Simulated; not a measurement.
# From PBE to G0W0: HfS2/HfS2/HfS2 (1T multilayer), part 2 of 2

Wanted: the fundamental gap of HfS2/HfS2/HfS2 (1T multilayer) with a many-body correction, and what it costs.

PBE, then G0W0 on it, plane waves, PAW. Known limits of the many-body steps: not at the basis limit; coarse mesh for a sheet; no spin-orbit coupling.

So far. Step 3 (The PBE band structure): The gap is indirect, with the least direct gap 0.81 eV higher.

## 4. One-shot GW

G0W0 replaces the xc potential by the self-energy, built once from these orbitals. Only a window of levels is corrected, while the sums run over the empty bands that the input names. This step takes PAW set soft_1 files.

This step: G0W0 on PBE, plane waves, PAW; PAW set soft_1.

File input.yaml:

```yaml
crystal:
  lattice:
    - [3.6143115939, 0.0, 0.0]
    - [-1.8071557969, 3.1300856575, 0.0]
    - [0.0, 0.0, 52.1]
  atoms:
    - { symbol: Hf, position: [0.0, 0.0, 0.3890936916] }
    - { symbol: S, position: [0.3333333333, 0.6666666667, 0.4169792864] }
    - { symbol: S, position: [0.6666666667, 0.3333333333, 0.3611506974] }
    - { symbol: Hf, position: [0.0, 0.0, 0.5] }
    - { symbol: S, position: [0.3333333333, 0.6666666667, 0.5278709897] }
    - { symbol: S, position: [0.6666666667, 0.3333333333, 0.4721290103] }
    - { symbol: Hf, position: [0.0, 0.0, 0.6109063084] }
    - { symbol: S, position: [0.3333333333, 0.6666666667, 0.6388493026] }
    - { symbol: S, position: [0.6666666667, 0.3333333333, 0.5830207136] }
  periodic: [true, true, false]
kpoints:
  mp_grid: { grid: [6, 6, 1] }
hamiltonian:
  xc: pbe
  pseudopotentials: { kind: paw, paw: { folder: soft_1 } }
scf:
  occupations: { method: fixed }
  convergence: { dr2_threshold: 1.0e-10 }
gw:
  n_empty_bands: 783
  ecut_chi: 70.0
  qp_bands: [v3, c3]
  qp_kpoints: band_edges
  screening: { model: contour_deformation }
```

Launch:

```
$ dft run input.yaml --threads 3 --pin off --max-ram 92160MiB --backend cuda --events-out ev --progress --plain --runs-dir out --devices 1 --max-vram 13GiB
```

Numbers of over 12 decimals in the logs are rounded to 6 here.

What it wrote:

```text
GPUs: using 1 of 1 available (devices: 1).
[...]
GPU FFT provider: cuFFT
GPU libraries: cuBLAS 13.8.2, cuFFT 12.4.0, cuSOLVER 12.3.4
Crystal: 9 atoms, lattice volume = 589.413 Å³
Basis set: ecut = 420 eV, 11395 PW (Γ)
Bands: 69, of which v1, the nominal top of the filled ones, is band 57 counted from 1 (56 counted from 0)
Symmetry: 12 space group operations
[...]
k-points: 7 of 36
[...]
GPU buffer pool allocated for 225000 grid points (all kernels)
[...]
SCF iter   1: F=—  HF=-52595.586385 eV  |F-HF|=—  |Δ(HF+E_count)|=         —  Δρ=3.07e-2  dr2=8.85e0  ethr=3.10e-3  ⟨swp⟩=7.0  Hψ=2337  notcnv=0  defer=59
[...]
SCF iter  15: F=-52592.989100 eV  HF=-52592.989100 eV  |F-HF|=3.93e-10  |Δ(HF+E_count)|=  4.37e-10  Δρ=4.25e-8  dr2=1.09e-11  ethr=1.00e-12  ⟨swp⟩=4.0  Hψ=1408  notcnv=0
SCF 1 converged in 15 iterations: F = -52592.989100 eV  dr2 = 1.09e-11
[...]
the band table was solved once the SCF had ended and its energy, with any forces and stress, was formed, with the checks that follow a solve (2605 applications of the Hamiltonian). They found nothing against the state; the energy, forces and stress were not computed again (output.eigenvalues in the input reference)
[...]
WARN: eigensolver did not converge (k=3): 2 band(s) unlocked after 6 eigensolves, warm-restarted (20 sweeps on the last) at ethr=1.36e-11 eV (storage-precision floor; scheduled 1.00e-12 eV) (lowest unlocked band 843, counted from 0; max residual 2.19e-4 eV among the unlocked bands, 2.19e-4 eV over every band; other slots of this pass that fall short are told together in one closing line; warning suppressed until the next SCF loop or pass starts)
G₀W₀ screening: q 1/7
[... further progress lines ...]
SCF converged after 15 iterations
Free energy (F): -52592.989100 eV
[...]
Internal energy: -52592.989100 eV  (E = F + TS)
E sigma→0 (E₀):  -52592.989100 eV
Fermi energy:    -6.312496 eV
[...]
--- Band table (eV; the first three rows and the last of 7) ---
  k-point 0: bands = [... 53 lower, -6.3593, -6.3593, -6.3125, -6.3125, -4.3222, -4.3222, -4.2937, -4.2937, ... 8 higher]
  k-point 1: bands = [... 53 lower, -6.9476, -6.8794, -6.8014, -6.4318, -4.4606, -4.4343, -4.4247, -3.5342, ... 8 higher]
  k-point 2: bands = [... 53 lower, -7.4008, -7.3186, -7.2808, -6.9537, -5.0072, -4.9529, -4.9109, -2.6377, ... 8 higher]
  k-point 6: bands = [... 53 lower, -8.1802, -8.1195, -8.1195, -7.9678, -3.6185, -3.5284, -3.4629, -2.8990, ... 8 higher]
--- G₀W₀: contour deformation, 7 samples at zero and on the imaginary axis and 1 off it, 36 q-points, 783 empty bands' worth ---
  eigenvalues of the whole cell's RPA ε∞ on this k-mesh (on a slab, of 1 + 4πα/V) = 1.2672, 4.6436, 4.6436; static W/v taken at q = 0 is 0.349654
  band pass: the eigensolver left bands unlocked in 1 slot; of largest residual, k=3: 1 band unlocked, the lowest band 844 (counted from 1), max residual 8.17e-5 eV over all its bands; `*` marks the rows of those k-points, and any row can be off: every row's sums read bands of every k-point
  gw.qp_kpoints: band_edges: 4 of 7 stored k-points solved, in 1 pass; an edge of the gap read off the rows below is read off those points alone
    valence top: of the k-points left out ik 4 came nearest to being solved in a further pass, in band 57 (counted from 1, as in the quasiparticle table): it holds the edge there only if its correction is more favourable than any solved in that band by at least 0.566 eV; those differ by 0.068 eV
    conduction bottom: of the k-points left out ik 5 came nearest to being solved in a further pass, in band 58 (counted from 1, as in the quasiparticle table): it holds the edge there only if its correction is more favourable than any solved in that band by at least 0.875 eV; those differ by 0.131 eV
    ik  band        ε_KS         Σx   Σc(E_QP)       V_xc       Z   E_QP_lin       E_QP  E_QP is
     0    55     -6.3593   -18.6298     1.9049   -16.3398  0.7372    -6.7481    -6.7444  root
     0    56     -6.3125   -18.6690     1.8937   -16.4075  0.7399    -6.6835    -6.6803  root
     0    57     -6.3125   -18.6690     1.8937   -16.4075  0.7399    -6.6835    -6.6803  root
     0    58     -4.3222   -10.7344    -4.4918   -15.8553  0.7454    -3.6811    -3.6932  root
     0    59     -4.3222   -10.7344    -4.4918   -15.8553  0.7454    -3.6811    -3.6932  root
     0    60     -4.2937   -10.7716    -4.4847   -15.9098  0.7417    -3.6265    -3.6403  root
     1    55     -6.8794   -18.1890     1.8469   -15.9597  0.7362    -7.2657    -7.2619  root
     1    56     -6.8014   -17.9999     2.1466   -15.4194  0.7268    -7.2409    -7.2353  root
     1    57     -6.4318   -18.2415     2.0124   -15.8647  0.7334    -6.7996    -6.7962  root
     1    58     -4.4606   -10.4728    -4.2434   -15.2940  0.7472    -3.8732    -3.8829  root
     1    59     -4.4343   -10.4788    -4.2580   -15.3372  0.7434    -3.8229    -3.8340  root
     1    60     -4.4247   -10.4768    -4.2710   -15.3404  0.7441    -3.8214    -3.8322  root
     2    55     -7.3186   -18.4254     2.2004   -15.7786  0.7311    -7.7711    -7.7651  root
     2    56     -7.2808   -17.9972     2.3367   -15.2036  0.7181    -7.7451    -7.7376  root
     2    57     -6.9537   -18.2442     2.2019   -15.6405  0.7274    -7.3602    -7.3555  root
     2    58     -5.0072   -10.0780    -3.9648   -14.5612  0.7511    -4.4819    -4.4887  root
     2    59     -4.9529   -10.1660    -3.9143   -14.6249  0.7475    -4.4004    -4.4083  root
     2    60     -4.9109   -10.3091    -3.8999   -14.7436  0.7487    -4.3689    -4.3764  root
     3    55     -7.4093   -18.6136     2.3896   -15.7326  0.7263    -7.9082    -7.9007  root *
     3    56     -7.3136   -18.6910     2.3608   -15.8617  0.7310    -7.7886    -7.7820  root *
     3    57     -7.2504   -18.2273     2.3192   -15.4758  0.7245    -7.6887    -7.6827  root *
     3    58     -5.2097   -10.2123    -3.7789   -14.4893  0.7512    -4.7057    -4.7117  root *
     3    59     -5.1391   -10.3423    -3.7305   -14.6018  0.7472    -4.6028    -4.6100  root *
     3    60     -5.1064   -10.3972    -3.7355   -14.6491  0.7490    -4.5834    -4.5900  root *
```

The job ended after 42 s (1 × NVIDIA H100 80GB HBM3 (shared by 6 runs) with 3 threads of AMD EPYC 7R13 (Zen 3), shared host; peak memory 3.1 GiB; 67 s of CPU time).

Numbers from this step:

```
bands summed                                 : 840
plane waves in the screening matrix          : 845
q-points in the mesh                         : 36
G0W0 gap on the mesh                         : 1.969 eV
k of the valence top                         : 0, 0, 0
k of the conduction bottom                   : 0, -0.5, 0
starting gap on the mesh                     : 1.103 eV
Z at the valence top                         : 0.7399
Z at the conduction bottom                   : 0.7512
least direct G0W0 gap on the computed points : 2.867 eV
```

The gap on the mesh goes from 1.10 eV to 1.97 eV, a correction of +0.87 eV. Between the two edge states, bare exchange in place of the xc potential would open the gap by 6.54 eV, and correlation takes back 5.67 eV.

Limits: finite bands, cutoff and mesh; coarse mesh for a sheet; no spin-orbit coupling. v1 is the top filled band, c1 the lowest empty one. Levels before and after the correction, in eV, zero at the valence-band top of each column:

```
           conduction bottom  valence top
Kohn-Sham               1.10         0.00
     G0W0               1.97         0.00
```

```
                   level  occupation  energy (eV)
Kohn-Sham           Γ v3           2       -0.047
Kohn-Sham        Γ v2-v1           2        0.000
Kohn-Sham        Γ c1-c2           0        1.990
Kohn-Sham           Γ c3           0        2.019
Kohn-Sham  (0 -0.5 0) v3           2       -1.097
Kohn-Sham  (0 -0.5 0) v2           2       -1.001
Kohn-Sham  (0 -0.5 0) v1           2       -0.938
Kohn-Sham  (0 -0.5 0) c1           0        1.103
Kohn-Sham  (0 -0.5 0) c2           0        1.173
Kohn-Sham  (0 -0.5 0) c3           0        1.206
     G0W0           Γ v3           2       -0.064
     G0W0        Γ v2-v1           2        0.000
     G0W0        Γ c1-c2           0        2.987
     G0W0           Γ c3           0        3.040
     G0W0  (0 -0.5 0) v3           2       -1.220
     G0W0  (0 -0.5 0) v2           2       -1.102
     G0W0  (0 -0.5 0) v1           2       -1.002
     G0W0  (0 -0.5 0) c1           0        1.969
     G0W0  (0 -0.5 0) c2           0        2.070
     G0W0  (0 -0.5 0) c3           0        2.090
```

How the two edges are built up, in eV (the quasiparticle level is the starting level plus Σx plus Σc less Vxc):

```
 run               edge  start      Σx     Σc     Vxc     Z     QP
G0W0        valence top  -6.31  -18.67   1.89  -16.41  0.74  -6.68
G0W0  conduction bottom  -5.21  -10.21  -3.78  -14.49  0.75  -4.71
```

## 5. Spin-orbit coupling

The many-body steps leave out spin-orbit coupling, so its effect is taken from a two-component run, with twice the bands.

This step: DFT, PBE with spin-orbit coupling, plane waves, PAW; PAW set soft_1.

Changes to input.yaml since step 4:

```diff
@@ -18,13 +18,21 @@
   mp_grid: { grid: [6, 6, 1] }
+  band_path:
+    path:
+      - [0.0, 0.0, 0.0]
+      - [0.5, 0.0, 0.0]
+      - [0.3333333333, 0.3333333333, 0.0]
+      - [0.25, 0.0, 0.0]
+    npoints: 1
 hamiltonian:
   xc: pbe
-  pseudopotentials: { kind: paw, paw: { folder: soft_1 } }
+  pseudopotentials: { kind: paw_fr, paw: { folder: soft_1 } }
 scf:
-  occupations: { method: fixed }
-  convergence: { dr2_threshold: 1.0e-10 }
-gw:
-  n_empty_bands: 783
-  ecut_chi: 70.0
-  qp_bands: [v3, c3]
-  qp_kpoints: band_edges
-  screening: { model: contour_deformation }
+  occupations: { method: fermi_dirac, width: 0.02 }
+  n_extra_bands: 14
+magnetization:
+  noncollinear: true
+  spin_orbit: true
+output:
+  eigenvalues: true
+  forces: true
+  stress: true
```

What it wrote:

```text
[...]
GPUs: using 1 of 1 available (devices: 1).
[...]
non-collinear run that drives no moment, with spin-orbit: no starting moment large enough to seed its density (crystal.atoms[].spin), no starting occupations that ask for one, no magnetisation constraint and no magnetic field, so the semilocal B_xc is pinned to zero
[...]
GPU FFT provider: cuFFT
GPU libraries: cuBLAS 13.8.2, cuFFT 12.4.0, cuSOLVER 12.3.4
Crystal: 9 atoms, lattice volume = 589.413 Å³
Basis set: ecut = 420 eV, 11395 PW (Γ), exchange–correlation on 50×50×720 points (8 copies of the dense FFT grid, shifted against one another)
Bands: 128, of which v1, the nominal top of the filled ones, is band 114 counted from 1 (113 counted from 0)
Symmetry: 12 space group operations + 12 with time reversal
[...]
k-points: 7 of 36
Projection manifold: j_resolved (fully-relativistic pseudo-atomic orbitals)
[...]
GPU buffer pool allocated for 225000 grid points (all kernels)
[...]
SCF iter   1: F=—  HF=-52651.510795 eV  |F-HF|=—  |Δ(HF+E_count)|=         —  Δρ=3.07e-2  dr2=8.79e0  dr2_m=0.00e0 (ungated)  ethr=3.10e-3  |M|=0.00e0 ∫|m|=0.00e0 μB  |m|>n=0.0e0 m-floor=0.0e0 τ_xc=0.0e0  β_m=0.30  ⟨swp⟩=10.6  Hψ=3023  notcnv=0
[...]
spin=Noncollinear: Resta preconditioning applied to the charge; magnetization (m_x, m_y, m_z) channels mix plain (no charge-response kernel on spin).
[...]
site 5: m = (+0.0000, +0.0000, +0.0000) μB, |m| = 0.0000 μB  (R = 1.05 Å)
  site 6: m = (+0.0000, +0.0000, +0.0000) μB, |m| = 0.0000 μB  (R = 1.05 Å)
  site 7: m = (+0.0000, +0.0000, +0.0000) μB, |m| = 0.0000 μB  (R = 1.05 Å)
  site 8: m = (+0.0000, +0.0000, +0.0000) μB, |m| = 0.0000 μB  (R = 1.05 Å)
Free energy (F): -52648.953912 eV
[...]
Internal energy: -52648.953912 eV  (E = F + TS)
E sigma→0 (E₀):  -52648.953912 eV
Fermi energy:    -5.734191 eV
[...]
--- Forces (eV/Å), atoms counted from 1 ---
  atom   1  Hf     0.00000000    -0.00000000    -0.07721188
  atom   2  S      0.00000000    -0.00000000    -0.03984711
  atom   3  S      0.00000000     0.00000000    -0.07663730
  atom   4  Hf     0.00000000     0.00000000     0.00000000
  atom   5  S      0.00000000    -0.00000000    -0.02377631
  atom   6  S     -0.00000000     0.00000000     0.02377631
  atom   7  Hf    -0.00000000     0.00000000     0.07721188
  atom   8  S      0.00000000    -0.00000000     0.07663730
  atom   9  S     -0.00000000     0.00000000     0.03984711
  max |Σ_I F_I| component: 1.39e-17 eV/Å
--- 2D stress c σ (N/m, compression-positive) ---
        3.835830       0.000000       0.000000
        0.000000       3.835830       0.000000
        0.000000       0.000000       0.000000
  P = ½ c Tr σ = 3.8358 N/m
--- Band table (eV; the first three rows and the last of 7) ---
  k-point 0: bands = [... 110 lower, -6.2921, -6.2921, -6.2437, -6.2437, -4.3341, -4.3341, -4.3128, -4.3128, ... 10 higher]
  k-point 1: bands = [... 110 lower, -6.7737, -6.7737, -6.4247, -6.4247, -4.4574, -4.4574, -4.4324, -4.4324, ... 10 higher]
  k-point 2: bands = [... 110 lower, -7.2378, -7.2378, -6.9348, -6.9348, -5.0008, -5.0008, -4.9467, -4.9467, ... 10 higher]
  k-point 6: bands = [... 110 lower, -8.1110, -8.1110, -7.9489, -7.9489, -3.6206, -3.6206, -3.5337, -3.5337, ... 10 higher]
[key lines of the parts left out:]
SCF converged after 11 iterations
Magnetization: |M| = 0.0000 μB,  M = (+0.0000, +0.0000, +0.0000) μB
```

Elapsed: 9.5 s, on 1 × NVIDIA H100 80GB HBM3 (shared by 6 runs) with 3 threads; peak memory 1.3 GiB.

Numbers from this step:

```
gap                             : 1.040 eV
valence top at                  : Γ
conduction bottom at            : M
least direct gap                : 1.910 eV
cell height                     : 52.10 Å
thickness between outer atoms   : 14.47 Å
ionisation potential (top face) : 6.244 eV
electron affinity (top face)    : 5.204 eV
```

The gap stands −0.06 eV against PBE.

With spin-orbit coupling the PBE gap goes from 1.103 eV to 1.040 eV, a change of −0.063 eV, read at the same corners and edge points and on the mesh. Added to the G0W0 gap, 1.969 eV, it gives 1.906 eV.

## 6. Results

```yaml
pbe_gap: 1.10 eV, indirect
g0w0_gap_on_the_mesh: 1.97 eV, from k = Γ to k = (0.000, -0.500, 0.000)
with_the_spin_orbit_change: 1.91 eV
gw_settings: 6×6×1 mesh, 783 empty bands, screening to 70 eV, PAW set soft_1 files
known_limits: not at the basis limit; coarse mesh for a sheet
```

The correction moves the gap on the mesh from 1.10 eV to 1.97 eV (+0.87 eV): the valence edge shifts by −0.37 eV and the conduction edge by +0.50 eV on the run's own scale; in a sheet such absolute shifts are far from their band limit. Z is 0.74 and 0.75 at the edges, as usual for well-defined quasiparticles. The GW step took 42 s, about 5.5 times the 7.7 s of the PBE step. The run is at finite bands, cutoff and mesh; with a second rung (370 bands and 38 eV gave 1.90 eV, 840 bands and 70 eV 1.97 eV), a line in one over the bands estimates the limit at 2.02 eV on this mesh. The mesh in the plane is coarse for a sheet; gap and any exciton binding can still move on denser ones.

[Paths, hosts, dates, memory and timing lines, banners, echoed tables and standing remarks are left out of the program output.]

[Logs are printed without paths, hosts, clocks, repeated set-up lines and the standing remarks that a program may print on its own settings, such as how far it seeks lower states.]

[Runs of the session that timed out or met a known fault of the program may be left out.]

[Cells called generated may have been cut or substituted from an entry of the Crystallography Open Database or the Materials Project.]

[Hosts, paths, dates, database ids (printed as entryN), source tags and the programs' standing remarks are cut or masked in the printed files.]
